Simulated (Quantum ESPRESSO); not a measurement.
# 1T-PtSe2, 1 layer: a series in biaxial strain, part 3 of 7

Aim: how the results for 1T-PtSe2, 1 layer change with biaxial strain.

Quantum ESPRESSO 7.5; plane-wave DFT, PBE, GBRV ultrasoft pseudopotentials.

So far. Step 2 (Relaxing cell and ions of the reference):  The last row is no step: it is a fresh SCF in the final cell with a new plane-wave basis, +0 meV from the row before. Step 3 (Relaxation with pw.x, -4 %): The relaxation lowers the energy by 32 meV an atom.

## (5) Potential by pp.x, -4 %

plot_num = 11 writes the bare and Hartree potential, from which vacuum levels or, in a crystal, the mean potential are read.

m0.pot.in

```
&inputpp
  prefix = 'm0.scf'
  outdir = './out'
  filplot = 'm0.pot.dat'
  plot_num = 11
/
```

Started as:

```
$ OMP_NUM_THREADS=1 mpirun -n 4 pp.x -in m0.pot.in > m0.pot.out
```

The program printed:

```text
[banner, memory and clock lines left out]
Program POST-PROC v.7.5 starts

          URL

     ./out/m0.scf.save/

     IMPORTANT: XC functional enforced from input :
     Exchange-correlation= PBE
                           (   1   4   3   4   0   0   0)
     Any further DFT definition will be discarded
     Please, verify this is what you really want

     negative rho (up, down):  1.716E-01 0.000E+00

     Calling punch_plot, plot_num =  11
     Writing data to file  m0.pot.dat
     Message from routine chdens:
     namelist plot not found or invalid, exiting
```

Run time: 0.99 s. Hardware: 4 MPI ranks of Arm Neoverse V1, shared host; peak memory 0.09 GiB; 3.6 s of CPU time.

This step gave:

| Item | Value |
| --- | --- |
| slope of the potential above | 8.84e-5 eV/Å |
| upper vacuum line continued to the top atoms, over the valence top | 5.358 eV |
| slope of the potential below | -1.06e-4 eV/Å |
| lower vacuum line continued to the bottom atoms, over the valence top | 5.358 eV |
| vacuum level at the upper face over the valence top of the mesh | 5.359 eV |
| vacuum level at the lower face over the valence top of the mesh | 5.359 eV |

Electrostatic potential energy of an electron; zero at the highest filled level of the SCF mesh. Potential energy, planar mean against z:

```tsv
z (Å)	potential energy, planar mean (eV)
0.0	5.36
0.5	5.36
1.0	5.36
1.5	5.36
2.0	5.36
2.5	5.36
3.0	5.36
3.5	5.36
4.0	5.35
4.5	5.34
5.0	5.29
5.5	5.07
6.0	4.14
6.5	0.103
7.0	-10.6
7.5	-11.5
8.0	-7.82
8.5	-13.7
9.0	-11.6
9.5	-7.86
10.0	-13.2
10.5	-5.48
11.0	2.68
11.5	4.74
12.0	5.21
12.5	5.32
13.0	5.35
13.5	5.36
14.0	5.36
14.5	5.36
15.0	5.36
15.5	5.36
16.0	5.36
16.5	5.36
17.0	5.36
```

## (6) Band structure, -4 %

Bands along a path place the edges.

m0.bands.in

```
&control
  prefix = 'm0.bands'
  outdir = './out'
  pseudo_dir = './pseudo'
  calculation = 'bands'
/
&system
  ibrav = 0
  nat = 3
  ntyp = 2
  ecutwfc = 40
  ecutrho = 200
  occupations = 'smearing'
  smearing = 'fd'
  degauss = 0.002
  nbnd = 20
/
&electrons
  conv_thr = 1e-07
  mixing_beta = 0.4
  electron_maxstep = 120
  mixing_mode = 'plain'
/
ATOMIC_SPECIES
  Se  78.9710  se_pbe_v1.uspp.F.UPF
  Pt  195.0840  pt_pbe_v1.4.uspp.F.UPF
CELL_PARAMETERS angstrom
  3.59572344384000 0.00000000000000 0.00000000000000
  -1.79786172192000 3.11398784736000 0.00000000000000
  0.00000000000000 0.00000000000000 17.26771779500000
ATOMIC_POSITIONS crystal
  Se  0.666666666700 0.333333333300 0.419210753400
  Pt  0.000000000000 0.000000000000 0.500000000000
  Se  0.333333333300 0.666666666700 0.580789246600
K_POINTS crystal_b
4
  0.0000000000 0.0000000000 0.0000000000 12
  0.5000000000 0.0000000000 0.0000000000 12
  0.3333333333 0.3333333333 0.0000000000 12
  0.0000000000 0.0000000000 0.0000000000 1
```

Started as:

```
$ cp -r out/m0.scf.save out/m0.bands.save
$ cp out/m0.scf.xml out/m0.bands.xml
$ OMP_NUM_THREADS=1 mpirun -n 4 pw.x -nk 4 -in m0.bands.in > m0.bands.out
```

The program printed:

```text
[banner, memory and clock lines left out]
Program PWSCF v.7.5 starts

          URL

     Atomic positions and unit cell read from directory:
     ./out/m0.bands.save/

     Message from routine setup:
     using ibrav=0 with symmetry is DISCOURAGED, use correct ibrav instead

     G-vector sticks info

     bravais-lattice index     =            0
     lattice parameter (alat)  =       6.7949  a.u.
     unit-cell volume          =    1304.7723 (a.u.)^3
     number of atoms/cell      =            3
     number of atomic types    =            2
     number of electrons       =        28.00
     number of Kohn-Sham states=           20
     kinetic-energy cutoff     =      40.0000  Ry
     charge density cutoff     =     200.0000  Ry
     Exchange-correlation=  SLA  PW   PBX  PBC
                           (   1   4   3   4   0   0   0)

     celldm(1)=   6.794933  celldm(2)=   0.000000  celldm(3)=   0.000000
     celldm(4)=   0.000000  celldm(5)=   0.000000  celldm(6)=   0.000000

     crystal axes: (cart. coord. in units of alat)
               a(1) = (   1.000000   0.000000   0.000000 )
               a(2) = (  -0.500000   0.866025   0.000000 )
               a(3) = (   0.000000   0.000000   4.802293 )

     reciprocal axes: (cart. coord. in units 2 pi/alat)
               b(1) = (  1.000000  0.577350 -0.000000 )
               b(2) = (  0.000000  1.154701  0.000000 )
               b(3) = (  0.000000 -0.000000  0.208234 )

     PseudoPot. # 1 for Se read from file:
     ./pseudo/se_pbe_v1.uspp.F.UPF
     Pseudo is Ultrasoft + core correction, Zval =  6.0
     Generated by new atomic code, or converted to UPF format
     Using radial grid of  877 points,  6 beta functions with:
                l(1) =   0
                l(2) =   0
                l(3) =   1
                l(4) =   1
                l(5) =   2
                l(6) =   2
     Q(r) pseudized with  8 coefficients,  rinner =    1.300   1.300   1.300
                                                       1.300   1.300

     PseudoPot. # 2 for Pt read from file:
     ./pseudo/pt_pbe_v1.4.uspp.F.UPF
     Pseudo is Ultrasoft + core correction, Zval = 16.0
     Generated by new atomic code, or converted to UPF format
     Using radial grid of  985 points,  6 beta functions with:
                l(1) =   0
                l(2) =   0
                l(3) =   1
                l(4) =   1
                l(5) =   2
                l(6) =   2
     Q(r) pseudized with  8 coefficients,  rinner =    1.300   1.300   1.300
                                                       1.300   1.300

     atomic species   valence    mass     pseudopotential
     Se                6.00    78.97100     Se( 1.00)
     Pt               16.00   195.08400     Pt( 1.00)

     12 Sym. Ops., with inversion, found

   Cartesian axes

     site n.     atom                  positions (alat units)
         1        Se     tau(   1) = (   0.5000000   0.2886751   2.0131729  )
         2        Pt     tau(   2) = (   0.0000000   0.0000000   2.4011465  )
         3        Se     tau(   3) = (  -0.0000000   0.5773503   2.7891202  )

     number of k points=    37  Fermi-Dirac smearing, width (Ry)=  0.0020
                       cart. coord. in units 2pi/alat
        k(    1) = (   0.0000000   0.0000000   0.0000000), wk =   0.0540541
        k(    2) = (   0.0416667   0.0240563   0.0000000), wk =   0.0540541
        k(    3) = (   0.0833333   0.0481125   0.0000000), wk =   0.0540541
        k(    4) = (   0.1250000   0.0721688   0.0000000), wk =   0.0540541
        k(    5) = (   0.1666667   0.0962250   0.0000000), wk =   0.0540541
        k(    6) = (   0.2083333   0.1202813   0.0000000), wk =   0.0540541
        k(    7) = (   0.2500000   0.1443376   0.0000000), wk =   0.0540541
        k(    8) = (   0.2916667   0.1683938   0.0000000), wk =   0.0540541
        k(    9) = (   0.3333333   0.1924501   0.0000000), wk =   0.0540541
        k(   10) = (   0.3750000   0.2165064   0.0000000), wk =   0.0540541
        k(   11) = (   0.4166667   0.2405626   0.0000000), wk =   0.0540541
        k(   12) = (   0.4583333   0.2646189   0.0000000), wk =   0.0540541
        k(   13) = (   0.5000000   0.2886751   0.0000000), wk =   0.0540541
        k(   14) = (   0.4861111   0.3127314   0.0000000), wk =   0.0540541
        k(   15) = (   0.4722222   0.3367877   0.0000000), wk =   0.0540541
        k(   16) = (   0.4583333   0.3608439   0.0000000), wk =   0.0540541
        k(   17) = (   0.4444444   0.3849002   0.0000000), wk =   0.0540541
        k(   18) = (   0.4305556   0.4089564   0.0000000), wk =   0.0540541
        k(   19) = (   0.4166667   0.4330127   0.0000000), wk =   0.0540541
        k(   20) = (   0.4027778   0.4570690   0.0000000), wk =   0.0540541
        k(   21) = (   0.3888889   0.4811252   0.0000000), wk =   0.0540541
        k(   22) = (   0.3750000   0.5051815   0.0000000), wk =   0.0540541
        k(   23) = (   0.3611111   0.5292377   0.0000000), wk =   0.0540541
        k(   24) = (   0.3472222   0.5532940   0.0000000), wk =   0.0540541
        k(   25) = (   0.3333333   0.5773503   0.0000000), wk =   0.0540541
        k(   26) = (   0.3055556   0.5292377   0.0000000), wk =   0.0540541
        k(   27) = (   0.2777778   0.4811252   0.0000000), wk =   0.0540541
        k(   28) = (   0.2500000   0.4330127   0.0000000), wk =   0.0540541
        k(   29) = (   0.2222222   0.3849002   0.0000000), wk =   0.0540541
        k(   30) = (   0.1944444   0.3367877   0.0000000), wk =   0.0540541
        k(   31) = (   0.1666667   0.2886751   0.0000000), wk =   0.0540541
        k(   32) = (   0.1388889   0.2405626   0.0000000), wk =   0.0540541
        k(   33) = (   0.1111111   0.1924501   0.0000000), wk =   0.0540541
        k(   34) = (   0.0833333   0.1443376   0.0000000), wk =   0.0540541
        k(   35) = (   0.0555556   0.0962250   0.0000000), wk =   0.0540541
        k(   36) = (   0.0277778   0.0481125   0.0000000), wk =   0.0540541
        k(   37) = (   0.0000000   0.0000000   0.0000000), wk =   0.0540541

     Dense  grid:    62463 G-vectors     FFT dimensions: (  32,  32, 150)

     Smooth grid:    44657 G-vectors     FFT dimensions: (  27,  27, 135)

     The potential is recalculated from file :
     ./out/m0.bands.save/charge-density

     negative rho (up, down):  1.716E-01 0.000E+00
     Starting wfcs are   20 randomized atomic wfcs

     Band Structure Calculation
     Davidson diagonalization with overlap

     ethr =  3.57E-10,  avg # of iterations = 56.8

     End of band structure calculation

          k = 0.0000 0.0000 0.0000 (  5549 PWs)   bands (ev):

   -53.4664 -53.4124 -53.4124 -14.8254 -13.1807  -6.1151  -5.6550  -5.6550
[...]
k = 0.2083 0.1203 0.0000 (  5564 PWs)   bands (ev):

   -53.4653 -53.4190 -53.4140 -14.3384 -13.1398  -5.8497  -5.5668  -5.4456
    -4.4387  -3.7477  -2.9020  -1.1532  -0.9475  -0.5782   0.7833   2.0119
     4.7720   5.1381   5.7495   5.8538

          k = 0.2500 0.1443 0.0000 (  5586 PWs)   bands (ev):

   -53.4650 -53.4213 -53.4146 -14.1481 -13.1257  -5.8751  -5.3983  -5.3972
    -4.7855  -3.7304  -3.0048  -1.3672  -1.0674  -0.7480   0.7874   1.9772
     4.9949   5.1686   5.6554   6.1268

          k = 0.2917 0.1684 0.0000 (  5574 PWs)   bands (ev):

   -53.4646 -53.4236 -53.4152 -13.9448 -13.1105  -5.9433  -5.3706  -5.3672
    -4.9147  -3.6603  -3.0628  -1.7587  -1.1751  -0.9720   0.9753   1.9787
     4.7221   5.4390   5.8613   6.3911

          k = 0.3333 0.1925 0.0000 (  5578 PWs)   bands (ev):

   -53.4643 -53.4257 -53.4157 -13.7428 -13.0935  -6.1499  -5.4252  -5.3569
    -4.7669  -3.5345  -3.0787  -2.1819  -1.3271  -1.2346   1.2401   2.0028
     4.3987   5.7625   6.1067   6.4472

          k = 0.3750 0.2165 0.0000 (  5586 PWs)   bands (ev):

   -53.4640 -53.4276 -53.4162 -13.5608 -13.0725  -6.4489  -5.3610  -5.3549
    -4.6020  -3.3600  -3.0476  -2.5571  -1.5324  -1.5182   1.5058   2.0353
     4.1611   5.8309   6.3716   6.5692

          k = 0.4167 0.2406 0.0000 (  5592 PWs)   bands (ev):

   -53.4638 -53.4290 -53.4165 -13.4207 -13.0452  -6.7197  -5.3713  -5.2050
    -4.5271  -3.1531  -3.0070  -2.7723  -1.8028  -1.7881   1.7213   2.0655
     4.0292   5.6590   6.7049   6.8376

          k = 0.4583 0.2646 0.0000 (  5592 PWs)   bands (ev):

   -53.4637 -53.4299 -53.4168 -13.3384 -13.0161  -6.9018  -5.3806  -5.0187
    -4.5802  -3.0939  -2.9473  -2.6501  -2.0781  -2.0548   1.8562   2.0862
     3.9829   5.5127   6.7984   7.2839

          k = 0.5000 0.2887 0.0000 (  5610 PWs)   bands (ev):

   -53.4636 -53.4302 -53.4168 -13.3126 -13.0025  -6.9657  -5.3842  -4.8897
    -4.6702  -3.1380  -2.8406  -2.4307  -2.3332  -2.1769   1.9012   2.0935
     3.9761   5.4584   6.8096   7.5835

          k = 0.4861 0.3127 0.0000 (  5598 PWs)   bands (ev):

   -53.4636 -53.4301 -53.4169 -13.3089 -13.0027  -6.9569  -5.3958  -4.8866
    -4.6562  -3.1728  -2.8550  -2.5062  -2.3115  -2.0952   1.8962   2.0495
     4.0058   5.5104   6.8342   7.5927

          k = 0.4722 0.3368 0.0000 (  5588 PWs)   bands (ev):

   -53.4636 -53.4300 -53.4172 -13.2980 -13.0033  -6.9309  -5.4272  -4.8778
    -4.6178  -3.2801  -2.8914  -2.6186  -2.2539  -1.9591   1.8810   1.9285
     4.0919   5.6531   6.9101   7.6196

          k = 0.4583 0.3608 0.0000 (  5586 PWs)   bands (ev):

   -53.4636 -53.4298 -53.4176 -13.2802 -13.0042  -6.8878  -5.4710  -4.8646
    -4.5627  -3.4544  -2.9375  -2.7063  -2.1743  -1.8298   1.7568   1.8550
     4.2263   5.8535   7.0431   7.6588

          k = 0.4444 0.3849 0.0000 (  5590 PWs)   bands (ev):

   -53.4635 -53.4295 -53.4181 -13.2563 -13.0055  -6.8281  -5.5199  -4.8506
    -4.4993  -3.6719  -2.9844  -2.7709  -2.0846  -1.7188   1.5631   1.8176
     4.3961   6.0755   7.2377   7.6824

          k = 0.4306 0.4090 0.0000 (  5576 PWs)   bands (ev):

   -53.4635 -53.4292 -53.4188 -13.2274 -13.0072  -6.7525  -5.5685  -4.8431
    -4.4341  -3.9032  -3.0275  -2.8238  -1.9930  -1.6285   1.3721   1.7681
     4.5844   6.2935   7.4881   7.6081

          k = 0.4167 0.4330 0.0000 (  5579 PWs)   bands (ev):

   -53.4634 -53.4287 -53.4196 -13.1947 -13.0094  -6.6619  -5.6128  -4.8586
    -4.3722  -4.1161  -3.0655  -2.8726  -1.9063  -1.5589   1.2036   1.7060
     4.7720   6.4986   7.4666   7.7681

          k = 0.4028 0.4571 0.0000 (  5583 PWs)   bands (ev):

   -53.4634 -53.4282 -53.4204 -13.1599 -13.0121  -6.5578  -5.6504  -4.9276
    -4.3173  -4.2696  -3.0985  -2.9203  -1.8292  -1.5092   1.0723   1.6311
     4.9392   6.6938   7.3380   8.0367

          k = 0.3889 0.4811 0.0000 (  5571 PWs)   bands (ev):

   -53.4633 -53.4276 -53.4213 -13.1251 -13.0152  -6.4418  -5.6798  -5.0693
    -4.3371  -4.2722  -3.1279  -2.9672  -1.7637  -1.4789   0.9885   1.5442
     5.0698   6.8837   7.2517   8.2677

          k = 0.3750 0.5052 0.0000 (  5573 PWs)   bands (ev):

   -53.4633 -53.4270 -53.4223 -13.0923 -13.0188  -6.3167  -5.7001  -5.2570
    -4.3397  -4.2394  -3.1549  -3.0120  -1.7086  -1.4679   0.9562   1.4470
     5.1561   7.0689   7.2173   8.4678

          k = 0.3611 0.5292 0.0000 (  5583 PWs)   bands (ev):

   -53.4633 -53.4263 -53.4232 -13.0642 -13.0229  -6.1875  -5.7112  -5.4515
    -4.3113  -4.2211  -3.1795  -3.0513  -1.6593  -1.4765   0.9737   1.3422
     5.2017   7.2319   7.2403   8.5483

          k = 0.3472 0.5533 0.0000 (  5591 PWs)   bands (ev):

   -53.4633 -53.4256 -53.4241 -13.0434 -13.0275  -6.0669  -5.7133  -5.6211
    -4.2732  -4.2202  -3.1985  -3.0801  -1.6097  -1.5052   1.0339   1.2339
     5.2186   7.2847   7.3643   8.3200

          k = 0.3333 0.5774 0.0000 (  5619 PWs)   bands (ev):

   -53.4633 -53.4249 -53.4249 -13.0324 -13.0324  -6.0044  -5.7073  -5.7073
    -4.2388  -4.2388  -3.2064  -3.0914  -1.5544  -1.5544   1.1265   1.1265
     5.2214   7.3632   7.3632   8.2240

          k = 0.3056 0.5292 0.0000 (  5593 PWs)   bands (ev):

   -53.4633 -53.4262 -53.4233 -13.0497 -13.0435  -6.1460  -5.6772  -5.5257
    -4.3331  -4.2199  -3.1635  -3.0333  -1.7104  -1.4176   0.9338   1.3631
     5.2280   6.9831   7.5543   8.3644

          k = 0.2778 0.4811 0.0000 (  5565 PWs)   bands (ev):

   -53.4634 -53.4268 -53.4217 -13.1298 -13.0557  -6.2460  -5.6398  -5.2735
    -4.4672  -4.2905  -3.0221  -2.8592  -1.9138  -1.2525   0.7937   1.5909
     5.2728   6.5413   7.5765   7.8906

          k = 0.2500 0.4330 0.0000 (  5579 PWs)   bands (ev):

   -53.4636 -53.4268 -53.4201 -13.2749 -13.0689  -6.2109  -5.6238  -5.0774
    -4.5705  -4.4195  -2.7848  -2.6749  -2.0479  -1.0812   0.7207   1.7265
     5.3687   6.2130   7.0107   7.8845

          k = 0.2222 0.3849 0.0000 (  5581 PWs)   bands (ev):

   -53.4639 -53.4261 -53.4186 -13.4738 -13.0829  -6.0535  -5.6509  -4.9968
    -4.5875  -4.5369  -2.7085  -2.4640  -1.8882  -0.9289   0.7231   1.7171
     5.5110   6.0057   6.4427   7.4581

          k = 0.1944 0.3368 0.0000 (  5565 PWs)   bands (ev):

   -53.4642 -53.4246 -53.4172 -13.7070 -13.0978  -5.8200  -5.7096  -5.0799
    -4.5648  -4.5124  -2.8457  -2.0759  -1.5621  -0.8177   0.8157   1.5704
     5.6559   5.8360   5.9731   6.9652

          k = 0.1667 0.2887 0.0000 (  5573 PWs)   bands (ev):

   -53.4646 -53.4227 -53.4160 -13.9527 -13.1134  -5.7661  -5.5952  -5.2644
    -4.4951  -4.3742  -2.9307  -1.6492  -1.2557  -0.7609   1.0150   1.3543
     5.4091   5.6168   5.9927   6.5115

          k = 0.1389 0.2406 0.0000 (  5563 PWs)   bands (ev):

   -53.4651 -53.4204 -53.4149 -14.1906 -13.1294  -5.7959  -5.4815  -5.4748
    -4.3062  -4.2028  -2.9294  -1.2593  -1.0266  -0.7393   1.1709   1.3132
     5.0230   5.3541   6.0681   6.2771

          k = 0.1111 0.1925 0.0000 (  5561 PWs)   bands (ev):

   -53.4655 -53.4180 -53.4140 -14.4048 -13.1451  -5.7915  -5.6819  -5.4835
    -4.0382  -4.0213  -2.8335  -1.1169  -0.8649  -0.6224   1.1430   1.6600
     4.6777   5.0948   5.7079   6.5434

          k = 0.0833 0.1443 0.0000 (  5543 PWs)   bands (ev):

   -53.4658 -53.4157 -53.4133 -14.5827 -13.1592  -5.8611  -5.7583  -5.5390
    -3.8495  -3.8061  -2.6437  -1.2309  -0.7316  -0.4659   1.3674   1.9864
     4.3739   4.8717   5.3720   6.3726

          k = 0.0556 0.0962 0.0000 (  5545 PWs)   bands (ev):

   -53.4661 -53.4139 -53.4128 -14.7157 -13.1707  -5.9990  -5.7114  -5.5985
    -3.7066  -3.6650  -2.4137  -1.3994  -0.5958  -0.4106   1.7918   2.2371
     4.1082   4.7024   5.0912   5.8260

          k = 0.0278 0.0481 0.0000 (  5551 PWs)   bands (ev):

   -53.4663 -53.4128 -53.4125 -14.7977 -13.1781  -6.0856  -5.6710  -5.6402
    -3.6113  -3.5974  -2.2373  -1.5321  -0.4687  -0.4084   2.2303   2.3848
     3.9049   4.5958   4.9040   5.3609

          k = 0.0000 0.0000 0.0000 (  5549 PWs)   bands (ev):

   -53.4664 -53.4124 -53.4124 -14.8254 -13.1807  -6.1151  -5.6550  -5.6550
    -3.5777  -3.5777  -2.1738  -1.5816  -0.4124  -0.4124   2.4312   2.4312
     3.8251   4.5585   4.8392   5.1578

     XML data file, pseudopotentials, collected wavefunctions

                                        0.00s GPU  (     522 calls)
```

The job ended after 29 s (4 MPI ranks; peak memory 0.31 GiB; 1.9 min of CPU time).

Numbers from this step:

```
valence top, on the run's zero       : -0.4056 eV
conduction bottom, on the run's zero : 0.7207 eV
```

Band numbers count within the set of bands kept for display. Electronic bands along the path, in eV, zero at the highest filled level of the SCF mesh; v1 is the highest filled band, c1 the lowest empty one:

```tsv
point	v4	v3	v2	v1	c1	c2	c3	c4
Γ	-1.77	-1.18	-0.01	-0.01	2.84	2.84	4.23	4.96
halfway	-2.60	-0.96	-0.66	-0.34	1.19	2.38	5.40	5.57
M	-2.43	-2.02	-1.93	-1.77	2.31	2.50	4.38	5.86
halfway	-2.66	-2.47	-1.50	-1.15	1.61	2.11	5.18	6.90
K	-2.80	-2.69	-1.15	-1.15	1.53	1.53	5.63	7.77
halfway	-2.52	-1.24	-0.85	-0.36	1.42	1.76	5.81	6.02
Γ	-1.77	-1.18	-0.01	-0.01	2.84	2.84	4.23	4.96
```

Along this path the valence top lies near Γ and the conduction bottom between K and Γ.

(Part 3 of 7 ends here.)

[Logs are printed without paths, hosts, clocks, repeated set-up lines and the standing remarks that a program may print on its own settings, such as how far it seeks lower states.]

[Hosts, paths, dates, database ids (printed as entryN), source tags and the programs' standing remarks are cut or masked in the printed files.]

[Maps of the electrostatic potential energy from the unnamed code leave out the sawtooth potential of an applied field or a dipole correction, so their vacuum need not be flat; planar profiles and work functions include it.]
